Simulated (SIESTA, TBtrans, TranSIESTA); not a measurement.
# Green-function transport: 3 layers of Pt in Fe(100), on the host's in-plane sites, part 2 of 4

Aim: the magnetoresistance of 3 layers of Pt in Fe(100), on the host's in-plane sites. The current runs along the third cell vector; the first and last atoms are layers of the leads.

SIESTA 5.4.2, TranSIESTA 5.4.2 and TBtrans 5.4.2; LDA, numerical atomic orbitals (SZP), PseudoDojo norm-conserving files converted to PSML; Green functions with half-infinite leads (the session's first sound run).

So far. Step 2 (One principal layer of the lead): SIESTA lists orbital radii in bohr. The longest on the lead's atoms, 6.52 bohr, is 3.45 Å, so two such orbitals overlap up to 6.90 Å; the nearest atoms of layers two apart are 10.11 Å apart. The projectors of the pseudopotentials let the Hamiltonian reach a little farther than the overlap.

## 3. The junction at zero bias, case parallel

This step: LDA, numerical atomic orbitals (SZP), PseudoDojo norm-conserving files converted to PSML; open system by non-equilibrium Green functions (TranSIESTA 5.4.2).

Now the junction itself. A periodic cycle gives a start, then the density is found from Green functions with open boundaries, summed on a complex contour that starts below the deepest valence shell.

File DEV.fdf:

```
SystemLabel DEV
NumberOfAtoms 20
NumberOfSpecies 2
%block ChemicalSpeciesLabel
  1 26 Fe
  2 78 Pt
%endblock ChemicalSpeciesLabel
LatticeConstant 1.0 Ang
%block LatticeVectors
  2.830000 0.000000 0.000000
  0.000000 2.830000 0.000000
  0.000000 0.000000 29.914491
%endblock LatticeVectors
AtomicCoordinatesFormat Ang
%block AtomicCoordinatesAndAtomicSpecies
  0.000000 0.000000 0.707500 1
  1.415000 1.415000 2.122500 1
  0.000000 0.000000 3.537500 1
  1.415000 1.415000 4.952500 1
  0.000000 0.000000 6.367500 1
  1.415000 1.415000 7.782500 1
  0.000000 0.000000 9.197500 1
  1.415000 1.415000 10.612500 1
  0.000000 0.000000 12.296582 2
  1.415000 1.415000 14.249746 2
  0.000000 0.000000 16.202909 2
  1.415000 1.415000 17.886991 1
  0.000000 0.000000 19.301991 1
  1.415000 1.415000 20.716991 1
  0.000000 0.000000 22.131991 1
  1.415000 1.415000 23.546991 1
  0.000000 0.000000 24.961991 1
  1.415000 1.415000 26.376991 1
  0.000000 0.000000 27.791991 1
  1.415000 1.415000 29.206991 1
%endblock AtomicCoordinatesAndAtomicSpecies
%block DM.InitSpin
  1 2.50
  2 2.50
  3 2.50
  4 2.50
  5 2.50
  6 2.50
  7 2.50
  8 2.50
  12 2.50
  13 2.50
  14 2.50
  15 2.50
  16 2.50
  17 2.50
  18 2.50
  19 2.50
  20 2.50
%endblock DM.InitSpin
XC.Functional LDA
XC.Authors PW92
PAO.BasisSize SZP
PAO.EnergyShift 0.01 Ry
PAO.SplitNorm 0.15
Mesh.Cutoff 300 Ry
ElectronicTemperature 300 K
Spin polarized
MaxSCFIterations 200
SCF.MustConverge true
SCF.DM.Tolerance 0.002
SCF.H.Tolerance 0.03 eV
TS.SCF.DM.Tolerance 0.0001
TS.SCF.H.Tolerance 2.205e-04 Ry
SCF.Mixer.Method Pulay
SCF.Mixer.Weight 0.05
SCF.Mixer.History 10
WriteMullikenPop 1
%block kgrid.MonkhorstPack
  10 0 0 0.0
  0 10 0 0.0
  0 0 2 0.0
%endblock kgrid.MonkhorstPack
%block TS.Elecs
  Left
  Right
%endblock TS.Elecs
%block TS.Elec.Left
  HS ELEC.TSHS
  DM-init bulk
  chemical-potential Left
  semi-inf-direction -A3
  electrode-position 1
  bulk true
  Eta 0.0001 eV
  Out-of-core true
  tbt.Out-of-core false
%endblock TS.Elec.Left
%block TS.Elec.Right
  HS ELEC.TSHS
  DM-init bulk
  chemical-potential Right
  semi-inf-direction +A3
  electrode-position end -1
  bulk true
  Eta 0.0001 eV
  Out-of-core true
  tbt.Out-of-core false
%endblock TS.Elec.Right
%block TS.ChemPots
  Left
  Right
%endblock TS.ChemPots
%block TS.ChemPot.Left
  mu V/2
  contour.eq
    begin
      C-Left
      T-Left
    end
%endblock TS.ChemPot.Left
%block TS.Contour.C-Left
  part circle
  from -120.0 eV + V/2 to -10 kT + V/2
  points 40
  method g-legendre
%endblock TS.Contour.C-Left
%block TS.Contour.T-Left
  part tail
  from prev to inf
  points 10
  method g-fermi
%endblock TS.Contour.T-Left
%block TS.ChemPot.Right
  mu -V/2
  contour.eq
    begin
      C-Right
      T-Right
    end
%endblock TS.ChemPot.Right
%block TS.Contour.C-Right
  part circle
  from -120.0 eV - V/2 to -10 kT - V/2
  points 40
  method g-legendre
%endblock TS.Contour.C-Right
%block TS.Contour.T-Right
  part tail
  from prev to inf
  points 10
  method g-fermi
%endblock TS.Contour.T-Right
TS.Elecs.Neglect.Principal true
TS.Contours.Eq.Pole 2.5 eV
%block TS.Contours.nEq
  neq
%endblock TS.Contours.nEq
%block TS.Contour.nEq.neq
  part line
  from -|V|/2 - 5 kT to |V|/2 + 5 kT
  delta 0.02 eV
  method mid-rule
%endblock TS.Contour.nEq.neq
Diag.ParallelOverK true
SaveElectrostaticPotential true
DM.UseSaveDM true
SolutionMethod transiesta
TS.Voltage 0 eV
TS.SCF.dQ.Converge false
TS.Contours.nEq.Eta 0.005 eV
```

The run is started by

```
$ OMP_NUM_THREADS=1 mpirun -n 4 siesta DEV.fdf > parallel.scf0.out
```

Log:

```text
[set-up: chosen lines alone; mixer, timer, moment and ruler lines and repeats of a warning are left out throughout]
                           *  WELCOME TO SIESTA  *
reinit: Reading from file DEV.fdf
reinit: System Label: DEV
Semicore shell(s) with  8 electrons included in the valence for Fe
Semicore shell(s) with  8 electrons included in the valence for Pt
# WARNING: This information might be incomplete!
siesta: System type = bulk
initatomlists: Number of atoms, orbitals, and projectors:     20   260   402
redata: Spin configuration                          = collinear
redata: Mesh Cutoff                                 =   300.0000 Ry
redata: Max. number of SCF Iter                     =      200
Total number of electrons:   326.000000
siesta: k-grid: Number of k-points = 116
Electrode: Left has very few k-points in the semi-infinite direction, at least 20 is recommended.
ts: Voltage                                         =    0.0000 Volts
ts: Electronic temperature                          =  300.000000 K
ts: Solution method                                 =    BTD
ts:           >> Electrodes <<
ts: >> Left
ts:   Semi-infinite direction for electrode         = negative wrt. E3
ts:   Chemical shift                                =    0.000000 eV
ts:   Electronic temperature                        =  300.000000 K
ts:   Bulk H, S in electrode region                 =    T
ts: >> Right
ts:   Semi-infinite direction for electrode         = positive wrt. E3
ts:   Chemical shift                                =    0.000000 eV
ts:   Electronic temperature                        =  300.000000 K
ts:   Bulk H, S in electrode region                 =    T
ts:            >> Residual contour <<
ts:    Number of poles                              =   16
ts:          >> Equilibrium contour <<
 Left principal cell is perfect!
 Right principal cell is perfect!
Attempting to read DM, EDM from TSDE file... Failed...
Attempting to read DM from file... Failed...
transiesta: Initialization run using siesta
InitMesh: MESH = 30 x 30 x 320 = 288000
InitMesh: Mesh cutoff (required, used) =   300.000   310.579 Ry
[...]
iscf     Eharris(eV)        E_KS(eV)     FreeEng(eV)     dDmax    Ef(eV) dHmax(eV)
   scf:    1   -64127.673015   -67112.850151   -67112.886834  0.891598 -1.837239619.903371
   scf:    2   226121.997610    23375.946165    23375.916002  3.255964 -9.166631**********
   scf:    3   -75369.276199   -64563.912708   -64563.966327  3.145921 -1.466759586.594622
   scf:    4   -68659.897768   -68366.289300   -68366.329900  0.683384 -2.805959 87.760111
   scf:    5   -68092.018638   -68358.201670   -68358.244241  0.276176 -2.963398228.873258
   scf:    6   -68619.733208   -68527.935472   -68527.970450  0.096626 -2.886325 87.115915
   scf:    7   -68540.679000   -68535.660363   -68535.695647  0.019041 -2.887981 75.197027
   scf:    8   -68550.886010   -68557.805152   -68557.848408  0.159397 -3.327007 29.491637
   scf:    9   -66702.665627   -67959.477690   -67959.515506  0.356908 -3.856081416.477076
   scf:   10   -68135.928589   -68049.709250   -68049.746717  0.048712 -3.983135386.116905
   scf:   11   -58465.019304   -64191.210699   -64191.261512  0.530496 -3.499116**********
   scf:   12   -68281.530354   -68563.823215   -68563.866341  0.832398 -4.563491 25.014278
   scf:   13   -68566.685292   -68573.143839   -68573.190584  0.099997 -4.637130 24.857044
   scf:   14   -68523.524184   -68560.768998   -68560.810788  0.087570 -4.679107 58.192207
   scf:   15   -68573.302202   -68574.976181   -68575.021994  0.057307 -4.633135  5.336308
   scf:   16   -68574.729447   -68574.930395   -68574.975954  0.013393 -4.644928  5.419930
   scf:   17   -68575.300902   -68575.182727   -68575.228965  0.007244 -4.655018  1.953027
   scf:   18   -68575.257072   -68575.223041   -68575.269370  0.003662 -4.655524  1.577006
   scf:   19   -68575.104450   -68575.238680   -68575.285118  0.019394 -4.614827  2.508805
   scf:   20   -68575.288738   -68575.294746   -68575.340912  0.005559 -4.613022  0.742745
   scf:   21   -68575.298142   -68575.297672   -68575.343774  0.000727 -4.615160  0.149657
   scf:   22   -68575.293108   -68575.297044   -68575.343097  0.002152 -4.613774  0.940440
   scf:   23   -68575.295136   -68575.296492   -68575.342384  0.001440 -4.609171  1.353177
   scf:   24   -68575.302015   -68575.307065   -68575.352388  0.003393 -4.601086  0.727207
[... further lines left out ...]
ts-q:   133.512    95.533     0.486    95.533     0.470  0.527E-04  0.384E+02
ts-scf:   13   -85035.521041   -85035.507513   -85035.507513  0.000341 -4.601962  0.014157
ts-q:   133.512    95.533     0.485    95.533     0.470  0.590E-04  0.384E+02
ts-scf:   14   -85035.513204   -85035.510356   -85035.510356  0.000229 -4.601962  0.010584
ts-q:   133.512    95.533     0.485    95.533     0.470  0.132E-03  0.384E+02
ts-scf:   15   -85035.507706   -85035.509007   -85035.509007  0.000244 -4.601962  0.011054
ts-q:   133.514    95.533     0.484    95.533     0.469  0.667E-04  0.384E+02
ts-scf:   16   -85035.470266   -85035.489645   -85035.489645  0.000727 -4.601962  0.014523
ts-q:   133.514    95.533     0.484    95.533     0.469  0.170E-04  0.384E+02
ts-scf:   17   -85035.484340   -85035.487008   -85035.487008  0.000087 -4.601962  0.009824
ts-q:   133.514    95.533     0.484    95.533     0.469  0.523E-04  0.384E+02
ts-scf:   18   -85035.489215   -85035.488100   -85035.488100  0.000049 -4.601962  0.008232
ts-q:   133.514    95.533     0.484    95.533     0.469  0.861E-04  0.384E+02
ts-scf:   19   -85035.494096   -85035.491087   -85035.491087  0.000204 -4.601962  0.007644
ts-q:   133.515    95.533     0.483    95.533     0.469  0.202E-03  0.384E+02
ts-scf:   20   -85035.512292   -85035.501637   -85035.501637  0.000768 -4.601962  0.004083
ts-q:   133.516    95.533     0.482    95.533     0.469 -0.311E-04  0.385E+02
ts-scf:   21   -85035.500203   -85035.500983   -85035.500983  0.000586 -4.601962  0.008353
ts-q:   133.516    95.533     0.482    95.533     0.469 -0.111E-04  0.385E+02
ts-scf:   22   -85035.502839   -85035.501905   -85035.501905  0.000006 -4.601962  0.007543
ts-q:   133.517    95.533     0.482    95.533     0.469  0.179E-03  0.385E+02
ts-scf:   23   -85035.510373   -85035.506080   -85035.506080  0.000049 -4.601962  0.003038
ts-q:   133.517    95.533     0.482    95.533     0.468  0.191E-03  0.385E+02
ts-scf:   24   -85035.498646   -85035.502359   -85035.502359  0.000064 -4.601962  0.002812
SCF Convergence by DM+H criterion
max |DM_out - DM_in|         :     0.0000638842
max |H_out - H_in|      (eV) :     0.0028121888
     Q(TS) - Q(dev)          :     0.0001912791
SCF cycle converged after 24 iterations
[...]
siesta: E_KS(eV) =           -68575.9526
[...]
Max    0.527525    constrained
[...]
Max    0.527525    constrained
[...]
transiesta: Charge distribution, target =    326.00000
Total charge                  [Q]  :    182.23036    143.76983    326.00019
Device                        [D]  :     73.30505     60.21171
Left                          [E1] :    54.09589     41.43710
Left                 / device [C1] :     0.26230      0.21965
Right                         [E2] :    54.09589     41.43710
Right                / device [C2] :     0.24216      0.22634
Other                         [O]  :      0.22907      0.23793
Excess charge                [dQ]  :  1.91279E-04
[...]
siesta: Final energy (eV):
siesta:  Band Struct. =  -11736.979904
siesta:       Kinetic =   29818.053981
siesta:       Hartree =   18322.965253
siesta:         Edftu =       0.000000
siesta:       Eso     =       0.000000
siesta:    Ext. field =       0.000000
siesta:         Exch. =   -9295.101827
siesta:         Corr. =    -783.646497
siesta:     Bulk bias =       0.000000
siesta:   Exch.-corr. =  -10078.748324
siesta:  Ion-electron =  -68576.540249
siesta:       Ion-ion =  -38061.683243
siesta:       Ekinion =       0.000000
siesta: D3 dispersion =       0.000000
siesta:         Total =  -68575.952582
ts:         E-dN  =       0.000000
ts:     Band Stru =   -4782.776026
ts:       Kinetic =   10918.908443
ts:      Ion-elec =  -66136.944487
ts:         Total =  -85035.502359
siesta:         Fermi =      -4.601962
siesta: Atomic forces (eV/Ang):
siesta:      1    0.000000    0.000000    0.003988
siesta:      2    0.000000    0.000000    0.007475
siesta:      3    0.000000   -0.000000    0.023041
siesta:      4   -0.000000    0.000000    0.047542
siesta:      5    0.000000    0.000000   -0.054708
siesta:      6   -0.000000   -0.000000    0.094624
siesta:      7   -0.000000    0.000000   -0.344730
siesta:      8    0.000000    0.000000    0.453080
siesta:      9   -0.000000   -0.000000   -0.335285
siesta:     10   -0.000000   -0.000000   -0.001507
siesta:     11   -0.000000   -0.000000    0.322961
siesta:     12    0.000000    0.000000   -0.527525
siesta:     13    0.000000    0.000000    0.173109
siesta:     14   -0.000000   -0.000000    0.142803
siesta:     15   -0.000000    0.000000    0.064707
siesta:     16    0.000000    0.000000   -0.040162
siesta:     17    0.000000    0.000000   -0.012851
siesta:     18   -0.000000   -0.000000   -0.018498
siesta:     19   -0.000000    0.000000   -0.007192
siesta:     20    0.000000    0.000000   -0.003704
siesta: ----------------------------------------
siesta:    Tot   -0.000000   -0.000000   -0.012830
[...]
WARNING: BASIS_ENTHALPY and BASIS_HARRIS_ENTHALPY files are deprecated. They will be removed in future releases.
[...]
Mulliken Atomic Populations:
Atom #   charge [q] valence [e]      Sz [e]  Species
     1    -0.000000   16.000000    2.108322  Fe
     2    -0.000000   16.000000    2.108322  Fe
     3    -0.000007   16.000007    2.108311  Fe
     4    -0.000437   16.000437    2.107879  Fe
     5    -0.001883   16.001883    2.111924  Fe
     6    -0.005142   16.005142    2.130931  Fe
     7    -0.041386   16.041386    2.362892  Fe
     8     0.166197   15.833803    2.836063  Fe
     9    -0.135930   18.135930    0.271968  Pt
    10     0.036973   17.963027    0.088539  Pt
    11    -0.135594   18.135594    0.270475  Pt
    12     0.167386   15.832614    2.829017  Fe
    13    -0.033152   16.033152    2.290859  Fe
    14    -0.016473   16.016473    2.172759  Fe
    15     0.000134   15.999866    2.118631  Fe
    16    -0.000901   16.000901    2.110313  Fe
    17     0.000022   15.999978    2.108364  Fe
    18     0.000001   15.999999    2.108322  Fe
    19     0.000000   16.000000    2.108322  Fe
    20     0.000000   16.000000    2.108322  Fe
-------------------------------------------
 Total    -0.000191               38.460533
[...]
Job completed
Job completed
```

The job ended after 6.9 min (4 MPI ranks of Arm Neoverse V1, shared host; peak memory 0.93 GiB).

This step gave:

| Quantity | Value |
| --- | --- |
| orbitals | 260 |
| excess charge of the open region | 1.91e-4 e |

Mulliken moment by atom:

```csv
atom,Mulliken moment (μB)
Fe1,2.11
Fe2,2.11
Fe3,2.11
Fe4,2.11
Fe5,2.11
Fe6,2.13
Fe7,2.36
Fe8,2.84
Pt9,0.27
Pt10,0.09
Pt11,0.27
Fe12,2.83
Fe13,2.29
Fe14,2.17
Fe15,2.12
Fe16,2.11
Fe17,2.11
Fe18,2.11
Fe19,2.11
Fe20,2.11
```

The open region is not held to a fixed charge; it ends 1.9e-4 electron over neutrality, which is small.

(Continued in part 3 of 4.)

[Logs are printed without paths, hosts, clocks, repeated set-up lines and the standing remarks that a program may print on its own settings, such as how far it seeks lower states.]

[Hosts, paths, dates, database ids (printed as entryN), source tags and the programs' standing remarks are cut or masked in the printed files.]

[The hand estimate by Mott's formula is printed only where it lies within 25 % of the full integral.]
